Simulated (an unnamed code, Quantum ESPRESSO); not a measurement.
# Evanescent states of NaF, rock salt type, lattice constant set to 4.767 Å, part 2 of 3

How good a tunnel barrier is NaF, rock salt type, lattice constant set to 4.767 Å?

Quantum ESPRESSO 7.5; plane-wave DFT, LDA, GBRV ultrasoft pseudopotentials; cross-check by the unnamed code with PAW datasets.

So far. Step 2 (Ground state): The run needed 10 iterations to bring the estimated error under 1e-09 Ry.

The structure was built from a prototype and need not be the compound's stable phase.

## (3) Complex bands with pwcond.x

Level of this step: complex band structure by pwcond; plane-wave DFT, LDA, GBRV ultrasoft pseudopotentials (Quantum ESPRESSO).

ikind = 0 solves one period of the crystal for all kz, real and complex, at each energy and k across. ewind and epsproj trim the two-dimensional plane-wave basis; nz1 sets the subslabs.

Input file cbs.in:

```
&inputcond
  outdir = './out'
  prefixl = 'scf'
  band_file = 'cbs'
  ikind = 0
  ewind = 4.0
  epsproj = 1e-05
  nz1 = 7
  energy0 = 9.9
  denergy = -0.3
/
4
  0.00000000 0.00000000 1.00000000
  0.50000000 0.00000000 1.00000000
  0.50000000 0.50000000 1.00000000
  0.25000000 0.00000000 1.00000000
41
```

Command:

```bash
> OMP_NUM_THREADS=1 mpirun -n 2 pwcond.x -in cbs.in > cbs.out
```

What it wrote:

```text
[banner, memory and clock lines left out]
Program PWCOND v.7.5 starts

          URL

     ./out/scf.save/

     IMPORTANT: XC functional enforced from input :
     Exchange-correlation= PZ
                           (   1   1   0   0   0   0   0)
     Any further DFT definition will be discarded
     Please, verify this is what you really want

     Reading collected, re-writing distributed wavefunctions

===== INPUT FILE containing the left lead =====

     GEOMETRY:

     lattice parameter (alat)  =       6.3698  a.u.
     the volume                =     365.5124 (a.u.)^3
     the cross section         =      40.5750 (a.u.)^2
     l of the unit cell        =       1.4142 (alat)
     number of atoms/cell      =            4
     number of atomic types    =            2

     crystal axes: (cart. coord. in units of alat)
               a(1) = (  1.0000  0.0000  0.0000 )
               a(2) = (  0.0000  1.0000  0.0000 )
               a(3) = (  0.0000  0.0000  1.4142 )

   Cartesian axes

     site n.     atom                  positions (alat units)
          1        Na     tau(  1)=(  0.0000  0.0000  1.4142  )
          2        F      tau(  2)=(  0.5000  0.5000  1.4142  )
          3        Na     tau(  3)=(  0.5000  0.5000  0.7071  )
          4        F      tau(  4)=(  0.0000  0.0000  0.7071  )

     nr1s                      =           25
     nr2s                      =           25
     nr3s                      =           40
     nr1sx                     =           25
     nr2sx                     =           25
     nr3sx                     =           40
     nr1                       =           30
     nr2                       =           30
     nr3                       =           45
     nr1x                      =           30
     nr2x                      =           30
     nr3x                      =           45

 _______________________________
  Radii of nonlocal spheres:

     type       ibeta     ang. mom.          radius (alat units)
       Na         1         0                    0.3168
       Na         2         0                    0.3168
       Na         3         1                    0.3168
       Na         4         1                    0.3168
       Na         5         2                    0.3168
       F          1         0                    0.2217
       F          2         0                    0.2217
       F          3         1                    0.2217
       F          4         1                    0.2217
----- General information -----

----- Complex band structure calculation -----

     nrx                       =           25
     nry                       =           25
     nz1                       =            7

     energy0               =         9.9E+00
     denergy               =        -3.0E-01
     nenergy               =         41
     ecut2d                =         4.0E+01
     ewind                 =         4.0E+00
     epsproj               =         1.0E-05

     number of k_|| points=    4
                       cryst. coord.
        k(    1) = (   0.0000000   0.0000000), wk =   0.2500000
        k(    2) = (   0.5000000   0.0000000), wk =   0.2500000
        k(    3) = (   0.5000000   0.5000000), wk =   0.2500000
        k(    4) = (   0.2500000   0.0000000), wk =   0.2500000
----- Information about left lead -----

     nocros                   =           21
     noins                    =           21
     norb                     =           63
     norbf                    =           63
     nrz                      =           40

      iorb      type   ibeta   ang. mom.   m       position (alat)
        1        1       1        0        1   taunew(   1)=(  0.0000  0.0000  0.0000)
        2        1       2        0        1   taunew(   2)=(  0.0000  0.0000  0.0000)
        3        1       3        1        1   taunew(   3)=(  0.0000  0.0000  0.0000)
        4        1       3        1        2   taunew(   4)=(  0.0000  0.0000  0.0000)
        5        1       3        1        3   taunew(   5)=(  0.0000  0.0000  0.0000)
        6        1       4        1        1   taunew(   6)=(  0.0000  0.0000  0.0000)
        7        1       4        1        2   taunew(   7)=(  0.0000  0.0000  0.0000)
        8        1       4        1        3   taunew(   8)=(  0.0000  0.0000  0.0000)
        9        1       5        2        1   taunew(   9)=(  0.0000  0.0000  0.0000)
       10        1       5        2        2   taunew(  10)=(  0.0000  0.0000  0.0000)
       11        1       5        2        3   taunew(  11)=(  0.0000  0.0000  0.0000)
       12        1       5        2        4   taunew(  12)=(  0.0000  0.0000  0.0000)
       13        1       5        2        5   taunew(  13)=(  0.0000  0.0000  0.0000)
       14        2       1        0        1   taunew(  14)=(  0.5000  0.5000  0.0000)
       15        2       2        0        1   taunew(  15)=(  0.5000  0.5000  0.0000)
       16        2       3        1        1   taunew(  16)=(  0.5000  0.5000  0.0000)
       17        2       3        1        2   taunew(  17)=(  0.5000  0.5000  0.0000)
       18        2       3        1        3   taunew(  18)=(  0.5000  0.5000  0.0000)
       19        2       4        1        1   taunew(  19)=(  0.5000  0.5000  0.0000)
       20        2       4        1        2   taunew(  20)=(  0.5000  0.5000  0.0000)
       21        2       4        1        3   taunew(  21)=(  0.5000  0.5000  0.0000)
       22        1       1        0        1   taunew(  22)=(  0.5000  0.5000  0.7071)
       23        1       2        0        1   taunew(  23)=(  0.5000  0.5000  0.7071)
       24        1       3        1        1   taunew(  24)=(  0.5000  0.5000  0.7071)
       25        1       3        1        2   taunew(  25)=(  0.5000  0.5000  0.7071)
       26        1       3        1        3   taunew(  26)=(  0.5000  0.5000  0.7071)
       27        1       4        1        1   taunew(  27)=(  0.5000  0.5000  0.7071)
       28        1       4        1        2   taunew(  28)=(  0.5000  0.5000  0.7071)
       29        1       4        1        3   taunew(  29)=(  0.5000  0.5000  0.7071)
       30        1       5        2        1   taunew(  30)=(  0.5000  0.5000  0.7071)
       31        1       5        2        2   taunew(  31)=(  0.5000  0.5000  0.7071)
       32        1       5        2        3   taunew(  32)=(  0.5000  0.5000  0.7071)
       33        1       5        2        4   taunew(  33)=(  0.5000  0.5000  0.7071)
       34        1       5        2        5   taunew(  34)=(  0.5000  0.5000  0.7071)
       35        2       1        0        1   taunew(  35)=(  0.0000  0.0000  0.7071)
       36        2       2        0        1   taunew(  36)=(  0.0000  0.0000  0.7071)
       37        2       3        1        1   taunew(  37)=(  0.0000  0.0000  0.7071)
       38        2       3        1        2   taunew(  38)=(  0.0000  0.0000  0.7071)
       39        2       3        1        3   taunew(  39)=(  0.0000  0.0000  0.7071)
       40        2       4        1        1   taunew(  40)=(  0.0000  0.0000  0.7071)
       41        2       4        1        2   taunew(  41)=(  0.0000  0.0000  0.7071)
       42        2       4        1        3   taunew(  42)=(  0.0000  0.0000  0.7071)
       43        1       1        0        1   taunew(  43)=(  0.0000  0.0000  1.4142)
       44        1       2        0        1   taunew(  44)=(  0.0000  0.0000  1.4142)
       45        1       3        1        1   taunew(  45)=(  0.0000  0.0000  1.4142)
       46        1       3        1        2   taunew(  46)=(  0.0000  0.0000  1.4142)
       47        1       3        1        3   taunew(  47)=(  0.0000  0.0000  1.4142)
       48        1       4        1        1   taunew(  48)=(  0.0000  0.0000  1.4142)
       49        1       4        1        2   taunew(  49)=(  0.0000  0.0000  1.4142)
       50        1       4        1        3   taunew(  50)=(  0.0000  0.0000  1.4142)
       51        1       5        2        1   taunew(  51)=(  0.0000  0.0000  1.4142)
       52        1       5        2        2   taunew(  52)=(  0.0000  0.0000  1.4142)
       53        1       5        2        3   taunew(  53)=(  0.0000  0.0000  1.4142)
       54        1       5        2        4   taunew(  54)=(  0.0000  0.0000  1.4142)
       55        1       5        2        5   taunew(  55)=(  0.0000  0.0000  1.4142)
       56        2       1        0        1   taunew(  56)=(  0.5000  0.5000  1.4142)
       57        2       2        0        1   taunew(  57)=(  0.5000  0.5000  1.4142)
       58        2       3        1        1   taunew(  58)=(  0.5000  0.5000  1.4142)
       59        2       3        1        2   taunew(  59)=(  0.5000  0.5000  1.4142)
       60        2       3        1        3   taunew(  60)=(  0.5000  0.5000  1.4142)
       61        2       4        1        1   taunew(  61)=(  0.5000  0.5000  1.4142)
       62        2       4        1        2   taunew(  62)=(  0.5000  0.5000  1.4142)
       63        2       4        1        3   taunew(  63)=(  0.5000  0.5000  1.4142)
    k slab    z(k)  z(k+1)     crossing(iorb=1,norb)
    1   0.0000 0.0354 0.0354   111111111111111111111000000000000000000000000000000000000000000
    2   0.0354 0.0707 0.0354   111111111111111111111000000000000000000000000000000000000000000
    3   0.0707 0.1061 0.0354   111111111111111111111000000000000000000000000000000000000000000
    4   0.1061 0.1414 0.0354   111111111111111111111000000000000000000000000000000000000000000
    5   0.1414 0.1768 0.0354   111111111111111111111000000000000000000000000000000000000000000
    6   0.1768 0.2121 0.0354   111111111111111111111000000000000000000000000000000000000000000
    7   0.2121 0.2475 0.0354   111111111111111111111000000000000000000000000000000000000000000
    8   0.2475 0.2828 0.0354   111111111111100000000000000000000000000000000000000000000000000
    9   0.2828 0.3182 0.0354   111111111111100000000000000000000000000000000000000000000000000
   10   0.3182 0.3536 0.0354   000000000000000000000000000000000000000000000000000000000000000
   11   0.3536 0.3889 0.0354   000000000000000000000000000000000000000000000000000000000000000
   12   0.3889 0.4243 0.0354   000000000000000000000111111111111100000000000000000000000000000
   13   0.4243 0.4596 0.0354   000000000000000000000111111111111100000000000000000000000000000
   14   0.4596 0.4950 0.0354   000000000000000000000111111111111111111111000000000000000000000
   15   0.4950 0.5303 0.0354   000000000000000000000111111111111111111111000000000000000000000
   16   0.5303 0.5657 0.0354   000000000000000000000111111111111111111111000000000000000000000
   17   0.5657 0.6010 0.0354   000000000000000000000111111111111111111111000000000000000000000
   18   0.6010 0.6364 0.0354   000000000000000000000111111111111111111111000000000000000000000
   19   0.6364 0.6718 0.0354   000000000000000000000111111111111111111111000000000000000000000
   20   0.6718 0.7071 0.0354   000000000000000000000111111111111111111111000000000000000000000
   21   0.7071 0.7425 0.0354   000000000000000000000111111111111111111111000000000000000000000
   22   0.7425 0.7778 0.0354   000000000000000000000111111111111111111111000000000000000000000
   23   0.7778 0.8132 0.0354   000000000000000000000111111111111111111111000000000000000000000
   24   0.8132 0.8485 0.0354   000000000000000000000111111111111111111111000000000000000000000
   25   0.8485 0.8839 0.0354   000000000000000000000111111111111111111111000000000000000000000
   26   0.8839 0.9192 0.0354   000000000000000000000111111111111111111111000000000000000000000
   27   0.9192 0.9546 0.0354   000000000000000000000111111111111111111111000000000000000000000
   28   0.9546 0.9899 0.0354   000000000000000000000111111111111100000000000000000000000000000
   29   0.9899 1.0253 0.0354   000000000000000000000111111111111100000000000000000000000000000
   30   1.0253 1.0607 0.0354   000000000000000000000000000000000000000000000000000000000000000
   31   1.0607 1.0960 0.0354   000000000000000000000000000000000000000000000000000000000000000
   32   1.0960 1.1314 0.0354   000000000000000000000000000000000000000000111111111111100000000
   33   1.1314 1.1667 0.0354   000000000000000000000000000000000000000000111111111111100000000
   34   1.1667 1.2021 0.0354   000000000000000000000000000000000000000000111111111111111111111
   35   1.2021 1.2374 0.0354   000000000000000000000000000000000000000000111111111111111111111
   36   1.2374 1.2728 0.0354   000000000000000000000000000000000000000000111111111111111111111
   37   1.2728 1.3081 0.0354   000000000000000000000000000000000000000000111111111111111111111
   38   1.3081 1.3435 0.0354   000000000000000000000000000000000000000000111111111111111111111
   39   1.3435 1.3789 0.0354   000000000000000000000000000000000000000000111111111111111111111
   40   1.3789 1.4142 0.0354   000000000000000000000000000000000000000000111111111111111111111
 ngper, shell number =          137          22
 ngper, n2d =          137          90
---  E-Ef =    9.9000000  k =    0.0000000   0.0000000
---  ie =          1  ik =          1
 Nchannels of the left tip =            1
 Right moving states:
   k1(2pi/a)   k2(2pi/a)   E-Ef (eV)
  -0.2524401   0.0000000   9.9000000
 Left moving states:
   k1(2pi/a)   k2(2pi/a)   E-Ef (eV)
   0.2524401   0.0000000   9.9000000

---  E-Ef =    9.6000000  k =    0.0000000   0.0000000
---  ie =          2  ik =          1
 Nchannels of the left tip =            1
 Right moving states:
   k1(2pi/a)   k2(2pi/a)   E-Ef (eV)
  -0.2865022   0.0000000   9.6000000
 Left moving states:
   k1(2pi/a)   k2(2pi/a)   E-Ef (eV)
   0.2865022   0.0000000   9.6000000
[... further energies and points left out ...]
---  E-Ef =   -1.8000000  k =    0.2500000   0.0000000
---  ie =         40  ik =          4
 Nchannels of the left tip =            0
 Right moving states:
   k1(2pi/a)   k2(2pi/a)   E-Ef (eV)
 Left moving states:
   k1(2pi/a)   k2(2pi/a)   E-Ef (eV)

---  E-Ef =   -2.1000000  k =    0.2500000   0.0000000
---  ie =         41  ik =          4
 Nchannels of the left tip =            0
 Right moving states:
   k1(2pi/a)   k2(2pi/a)   E-Ef (eV)
 Left moving states:
   k1(2pi/a)   k2(2pi/a)   E-Ef (eV)

Note: The following floating-point exceptions are signalling: IEEE_UNDERFLOW_FLAG IEEE_DENORMAL
Note: The following floating-point exceptions are signalling: IEEE_UNDERFLOW_FLAG IEEE_DENORMAL
```

Numbers from this step:

| Item | Value |
| --- | --- |
| peak of the smallest κ at the zone centre | 0.494 Å⁻¹ |
| energy of the peak at the zone centre | 2.4 eV |
| peak of the smallest κ at (1/2, 0) | 1.192 Å⁻¹ |
| peak of the smallest κ at (1/4, 0) | 0.831 Å⁻¹ |

K across = (0, 0) in the cell's reciprocal vectors; values within 0.0025 1/Å of each other count once, columns are sorted by size at each energy, a dash where no further value was kept. The Im kz of the slowest decaying states by energy, zero at the highest filled level of the SCF mesh:

| energy (eV) | decay 1 (Å⁻¹) | decay 2 (Å⁻¹) | decay 3 (Å⁻¹) |
| --- | --- | --- | --- |
| -2.10 | 0.747 | 1.63 | 1.96 |
| -1.80 | 0.681 | 1.51 | 1.66 |
| -1.50 | 0.587 | 1.30 | 1.77 |
| -1.20 | 0.603 | 1.12 | 1.82 |
| -0.90 | 0.759 | 0.92 | 1.85 |
| -0.60 | 0.628 | 0.826 | 1.86 |
| -0.30 | 0.87 | 1.84 | 1.86 |
| 0.00 | 0.003 | 0.03 | 0.902 |
| 0.30 | 0.269 | 0.624 | 0.928 |
| 0.60 | 0.356 | 0.804 | 0.948 |
| 0.90 | 0.409 | 0.914 | 0.964 |
| 1.20 | 0.445 | 0.977 | 0.991 |
| 1.50 | 0.469 | 0.989 | 1.05 |
| 1.80 | 0.484 | 0.998 | 1.09 |
| 2.10 | 0.492 | 1.01 | 1.13 |
| 2.40 | 0.494 | 1.01 | 1.16 |
| 2.70 | 0.491 | 1.02 | 1.18 |
| 3.00 | 0.483 | 1.02 | 1.20 |
| 3.30 | 0.469 | 1.02 | 1.22 |
| 3.60 | 0.451 | 1.03 | 1.23 |
| 4.20 | 0.396 | 1.03 | 1.25 |
| 4.50 | 0.357 | 1.03 | 1.26 |
| 4.80 | 0.308 | 1.03 | 1.27 |
| 5.10 | 0.241 | 1.03 | 1.27 |
| 5.40 | 0.133 | 1.02 | 1.27 |
| 5.70 | 1.02 | 1.28 | 1.34 |
| 6.00 | 1.02 | 1.28 | 1.32 |
| 6.30 | 1.01 | 1.28 | 1.29 |
| 6.60 | 1.01 | 1.25 | 1.28 |
| 6.90 | 1.01 | 1.22 | 1.28 |
| 7.20 | 1.00 | 1.19 | 1.28 |
| 7.50 | 0.996 | 1.16 | 1.27 |
| 8.10 | 0.984 | 1.09 | 1.27 |
| 8.40 | 0.978 | 1.05 | 1.26 |
| 8.70 | 0.972 | 1.01 | 1.26 |
| 9.00 | 0.965 | 0.971 | 1.25 |
| 9.30 | 0.93 | 0.958 | 1.25 |
| 9.60 | 0.886 | 0.951 | 1.24 |
| 9.90 | 0.841 | 0.943 | 1.23 |

K across = (0, 0) in the cell's reciprocal vectors. The Re kz of states that move upwards by energy, zero at the highest filled level of the SCF mesh:

| energy (eV) | channel 1 (Å⁻¹) | channel 2 = channel 3 (Å⁻¹) |
| --- | --- | --- |
| -2.10 | - | - |
| -1.80 | - | - |
| -1.20 | 0.104 | - |
| -0.90 | 0.619 | - |
| -0.30 | -0.315 | 0.423 |
| 0.00 | - | - |
| 0.30 | - | - |
| 0.90 | - | - |
| 1.20 | - | - |
| 1.50 | - | - |
| 2.10 | - | - |
| 2.40 | - | - |
| 3.00 | - | - |
| 3.30 | - | - |
| 3.60 | - | - |
| 4.20 | - | - |
| 4.50 | - | - |
| 4.80 | - | - |
| 5.40 | - | - |
| 5.70 | 0.161 | - |
| 6.30 | 0.352 | - |
| 6.60 | 0.422 | - |
| 6.90 | 0.485 | - |
| 7.50 | 0.599 | - |
| 7.80 | 0.652 | - |
| 8.10 | -0.615 | - |
| 8.70 | -0.517 | - |
| 9.00 | -0.470 | - |
| 9.60 | -0.378 | - |
| 9.90 | -0.333 | - |

K across = (1/2, 0) in the cell's reciprocal vectors; values within 0.0025 1/Å of each other count once, columns are sorted by size at each energy, a dash where no further value was kept. Im kz of the slowest decaying states against energy, zero at the highest filled level of the SCF mesh:

| energy (eV) | decay 1 (Å⁻¹) | decay 2 (Å⁻¹) | decay 3 (Å⁻¹) |
| --- | --- | --- | --- |
| -2.10 | 0.546 | 1.62 | 1.94 |
| -1.80 | 0.412 | 1.58 | 1.94 |
| -1.20 | 1.47 | 1.85 | 1.95 |
| -0.90 | 0.2 | 1.39 | 1.80 |
| -0.30 | 0.908 | 1.69 | 1.96 |
| 0.00 | 0.418 | 1.14 | 1.63 |
| 0.30 | 0.616 | 1.31 | 1.57 |
| 0.90 | 0.867 | 1.44 | 1.46 |
| 1.20 | 0.962 | 1.38 | 1.5 |
| 1.50 | 1.04 | 1.32 | 1.53 |
| 2.10 | 1.16 | 1.23 | 1.59 |
| 2.40 | 1.19 | 1.61 | - |
| 3.00 | 1.15 | 1.23 | 1.64 |
| 3.30 | 1.13 | 1.25 | 1.65 |
| 3.60 | 1.11 | 1.25 | 1.67 |
| 4.20 | 1.08 | 1.26 | 1.69 |
| 4.50 | 1.07 | 1.25 | 1.70 |
| 4.80 | 1.06 | 1.25 | 1.71 |
| 5.40 | 1.03 | 1.24 | 1.74 |
| 5.70 | 1.01 | 1.24 | 1.75 |
| 6.30 | 0.97 | 1.23 | 1.78 |
| 6.60 | 0.946 | 1.23 | 1.76 |
| 6.90 | 0.918 | 1.23 | 1.73 |
| 7.50 | 0.847 | 1.25 | 1.67 |
| 7.80 | 0.8 | 1.27 | 1.63 |
| 8.10 | 0.742 | 1.30 | 1.57 |
| 8.70 | 0.581 | 1.42 | 1.92 |
| 9.00 | 0.459 | 1.42 | 1.90 |
| 9.60 | 1.41 | 1.88 | 2.12 |
| 9.90 | 0.054 | 1.41 | 1.86 |

K across = (1/2, 1/2) in the cell's reciprocal vectors; values within 0.0025 1/Å of each other count once, columns are sorted by size at each energy, a dash where no further value was kept. Im kz of the slowest decaying states against energy, zero at the highest filled level of the SCF mesh:

| energy (eV) | decay 1 (Å⁻¹) | decay 2 (Å⁻¹) | decay 3 (Å⁻¹) |
| --- | --- | --- | --- |
| -2.10 | 0.831 | 0.857 | 2.34 |
| -1.80 | 0.715 | 0.784 | 2.34 |
| -1.20 | 0.648 | 2.32 | 2.40 |
| -0.90 | 0.533 | 2.32 | 2.39 |
| -0.30 | 0.242 | 0.287 | 2.3 |
| 0.00 | 0.487 | 0.517 | 2.29 |
| 0.30 | 0.615 | 2.28 | - |
| 0.90 | 0.723 | 0.766 | 2.26 |
| 1.20 | 0.757 | 0.815 | 2.25 |
| 1.50 | 0.783 | 0.856 | 2.24 |
| 2.10 | 0.82 | 0.915 | 2.22 |
| 2.40 | 0.833 | 0.938 | 2.21 |
| 3.00 | 0.851 | 0.973 | 2.17 |
| 3.30 | 0.857 | 0.986 | 2.16 |
| 3.60 | 0.861 | 0.997 | 2.14 |
| 4.20 | 0.865 | 1.01 | 2.11 |
| 4.50 | 0.864 | 1.02 | 2.09 |
| 4.80 | 0.863 | 1.02 | 2.07 |
| 5.40 | 0.855 | 1.03 | 2.04 |
| 5.70 | 0.849 | 1.03 | 2.02 |
| 6.30 | 0.834 | 1.03 | 1.99 |
| 6.60 | 0.825 | 1.03 | 1.97 |
| 6.90 | 0.814 | 1.03 | 1.95 |
| 7.50 | 0.789 | 1.03 | 1.92 |
| 7.80 | 0.775 | 1.03 | 1.90 |
| 8.10 | 0.759 | 1.02 | 1.88 |
| 8.70 | 0.721 | 1.02 | 1.83 |
| 9.00 | 0.7 | 1.02 | 1.80 |
| 9.60 | 0.651 | 1.02 | 1.73 |
| 9.90 | 0.623 | 1.02 | 1.69 |

K across = (1/4, 0) in the cell's reciprocal vectors; values within 0.0025 1/Å of each other count once, columns are sorted by size at each energy, a dash where no further value was kept. The Im kz of the slowest decaying states by energy, zero at the highest filled level of the SCF mesh:

| energy (eV) | decay 1 (Å⁻¹) | decay 2 (Å⁻¹) | decay 3 (Å⁻¹) |
| --- | --- | --- | --- |
| -2.10 | 0.65 | 1.63 | 1.77 |
| -1.80 | 0.557 | 1.58 | 1.64 |
| -1.50 | 0.418 | 1.52 | 1.53 |
| -1.20 | 0.058 | 1.42 | 1.47 |
| -0.90 | 0.111 | 1.12 | 1.32 |
| -0.60 | 0.792 | 1.24 | 1.72 |
| -0.30 | 0.225 | 1.17 | 1.76 |
| 0.00 | 0.315 | 0.395 | 1.13 |
| 0.30 | 0.534 | 0.772 | 1.10 |
| 0.60 | 0.652 | 0.936 | 1.08 |
| 0.90 | 0.731 | 1.04 | 1.07 |
| 1.20 | 0.788 | 1.06 | 1.11 |
| 1.50 | 0.831 | 1.06 | 1.16 |
| 1.80 | 0.774 | 0.952 | 1.06 |
| 2.10 | 0.753 | 1.02 | 1.06 |
| 2.40 | 0.739 | 1.06 | 1.08 |
| 2.70 | 0.727 | 1.06 | 1.12 |
| 3.00 | 0.714 | 1.06 | 1.15 |
| 3.30 | 0.699 | 1.06 | 1.18 |
| 3.60 | 0.682 | 1.06 | 1.21 |
| 4.20 | 0.639 | 1.05 | 1.25 |
| 4.50 | 0.612 | 1.05 | 1.27 |
| 4.80 | 0.581 | 1.04 | 1.29 |
| 5.10 | 0.544 | 1.04 | 1.31 |
| 5.40 | 0.502 | 1.04 | 1.33 |
| 5.70 | 0.452 | 1.03 | 1.36 |
| 6.00 | 0.391 | 1.03 | 1.38 |
| 6.30 | 0.314 | 1.02 | 1.38 |
| 6.60 | 0.202 | 1.01 | 1.37 |
| 6.90 | 1.00 | 1.37 | 1.4 |
| 7.20 | 0.997 | 1.36 | 1.4 |
| 7.50 | 0.988 | 1.36 | 1.40 |
| 8.10 | 0.967 | 1.27 | 1.35 |
| 8.40 | 0.954 | 1.23 | 1.34 |
| 8.70 | 0.94 | 1.19 | 1.34 |
| 9.00 | 0.923 | 1.15 | 1.34 |
| 9.30 | 0.901 | 1.10 | 1.33 |
| 9.60 | 0.874 | 1.06 | 1.33 |
| 9.90 | 0.838 | 1.03 | 1.32 |

[end of part 2 of 3]

[Logs are printed without paths, hosts, clocks, repeated set-up lines and the standing remarks that a program may print on its own settings, such as how far it seeks lower states.]

[Hosts, paths, dates, database ids (printed as entryN), source tags and the programs' standing remarks are cut or masked in the printed files.]

[Maps of the electrostatic potential energy from the unnamed code leave out the sawtooth potential of an applied field or a dipole correction, so their vacuum need not be flat; planar profiles and work functions include it.]
